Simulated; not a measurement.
## TcSn (built on the sites of a database entry of HfTc): heat capacity C_V against temperature, fitted and tested on a withheld row

System: TcSn (built on the sites of a database entry of HfTc), 1 Sn and 1 Tc in the cell, space group Pm-3m. Cell as run: a = 3.221, b = 3.221, c = 3.221 Å, angles 90.0, 90.0, 90.0°, 2 atoms. From the study “Lattice dynamics of TcSn (built on the sites of a database entry of HfTc)”.

Method: DFT PBEsol, scalar-relativistic, plane waves, PAW. Settings shared by all rows: cutoff 500 eV, 12×12×12 k-mesh, 4×4×4 q-mesh, Methfessel-Paxton occupations, smearing width 0.15 eV. The program's warnings: eigensolver not converged. The phonon runs are without spin polarisation, although the cell has an odd electron count. Spin-orbit coupling is left out, which can matter for the heavy elements here. A phonon run warned that its eigensolver left some bands unconverged in a pass. The starting cell was built on a prototype and not taken from a measurement, so the phase need not exist. These are harmonic frequencies at zero temperature: anharmonic shifts, linewidths and thermal expansion are left out.

Harmonic thermodynamic functions per atom, from the density of states. Interpolated from a 4×4×4 q mesh.

Computed values, one withheld:

```csv
temperature (K),heat capacity C_V (J/mol-atom/K)
0,0.00
50,8.21
100,17.61
200,22.71
300,23.91
400,?
500,24.56
600,24.68
700,24.75
800,24.79
900,24.82
1000,24.85
```

**Question.** Fit the rows given and predict the heat capacity C_V at temperature = 400 K.

**Law.** At high temperature the harmonic heat capacity approaches 3R as C_V = 3R (1 − Θ²/20T² + b/T⁴), a parabola in 1/T², with Θ the second-moment Debye temperature. Only rows above 0.85 × 3R are used. In symbols, C_V = c0 + c1 w + c2 w², w = 10⁴/T², with heat capacity C_V in J/mol-atom/K.

**Fit.** Least squares on 8 rows gives c0 = 24.9418, c1 = -9.5812 and c2 = 2.6174.

```csv
temperature (K),w,computed,fit,computed − fit
200,0.25,22.71,22.710,0.000
300,0.11111,23.91,23.910,0.000
500,0.04,24.56,24.563,-0.003
600,0.027778,24.68,24.678,0.002
700,0.020408,24.75,24.747,0.003
800,0.015625,24.79,24.793,-0.003
900,0.012346,24.82,24.824,-0.004
1000,0.01,24.85,24.846,0.004
```

The intercept, 24.94, stands against 3R = 24.94 J/(mol K). From the linear term, Θ = √(−20 × 10⁴ c1 / c0) = 277 K.

**Prediction.** At temperature = 400 K, w = 0.0625, so the law predicts 24.353 J/mol-atom/K. The computed value is 24.35 J/mol-atom/K, within one unit of its last digit of the prediction. The row lies between fitted rows, so this is an interpolation. The miss is of the size of the rounding of the printed values.

The run (DFPT phonons, PBEsol, TcSn, 2 atoms, k-mesh 12×12×12, cutoff 500 eV, q-mesh 4×4×4) took 4.7 min on 4 threads of Arm Neoverse V2, shared host.

[Logs are printed without paths, hosts, clocks, repeated set-up lines and the standing remarks that a program may print on its own settings, such as how far it seeks lower states.]

[Hosts, paths, dates, database ids (printed as entryN), source tags and the programs' standing remarks are cut or masked in the printed files.]
